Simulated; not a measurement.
# 1T-SnSSe 4 layers, AA: gap against applied field, fitted and tested on a withheld row

System: 1T-SnSSe 4 layers, AA, 4 Se, 4 Sn and 4 S in the cell. Cell as run: a = 3.752, b = 3.752, c = 38.816 Å, angles 90.0, 90.0, 120.0°, 12 atoms. From the study “4-layer 1T-SnSSe (AA) in a perpendicular field”.

Method: plane-wave DFT, PBE-D3(BJ), built-in PAW; response to a field along the normal, atoms held. The program's warnings: xc potential rough in thin density. Semilocal functionals give gaps that are too small, and excitons are not included. Spin-orbit coupling is left out, which matters for the bands of elements this heavy.

The smaller of the gaps on the path and on the k-mesh, counted as 0 under 0.03 eV.

The table, with one value held back:

```
applied field (V/Å)  gap (eV)
               -0.1    0.6184
                  0         ?
                0.1    0.2766
                0.2    0.1643
                0.3    0.1097
```

Q: What gap should the row at applied field = 0 V/Å hold? Fit a suitable law to the other rows.

**Law.** A field shifts band edges to first order where they sit on different layers and to second order through mixing, so the gap is fitted as a parabola in the field. In symbols, E_g = c0 + c1 F + c2 F², with gap in eV.

**Fit.** Least squares on 4 rows gives c0 = 0.423732, c1 = -1.72679 and c2 = 2.24977.

```
applied field (V/Å)  computed      fit  computed − fit
               -0.1    0.6184  0.61891        -0.00051
                0.1    0.2766  0.27355         0.00305
                0.2    0.1643  0.16836        -0.00406
                0.3    0.1097  0.10817         0.00153
```

The linear term is -1.73 eV per V/Å and the quadratic one 2.25 eV per (V/Å)².

**Prediction.** At applied field = 0 V/Å the law predicts 0.42373 eV. The computed value is 0.4442 eV, 0.02047 above the prediction (4.8 % of it). The row lies between fitted rows, so this is an interpolation.

So the prediction fails: the law follows the fitted rows but not this one.

Wall times in the study that this comes from, which may hold more runs than are used here (PBE-D3(BJ), SnSeS, 12 atoms, k-mesh 12×12×1, cutoff 420 eV), all on 4 threads of Intel Xeon at 2.50GHz (Skylake/Cascade Lake), shared host:

| run | runs | wall time |
| --- | --- | --- |
| SCF, bands and DOS | 1 | 94 s |
| SCF and bands | 4 | 93 s to 1.9 min each |

[Logs are printed without paths, hosts, clocks, repeated set-up lines and the standing remarks that a program may print on its own settings, such as how far it seeks lower states.]

[Hosts, paths, dates, database ids (printed as entryN), source tags and the programs' standing remarks are cut or masked in the printed files.]

[Maps of the electrostatic potential energy from the program leave out the sawtooth potential of an applied field or a dipole correction, so their vacuum need not be flat; planar profiles and work functions include it.]
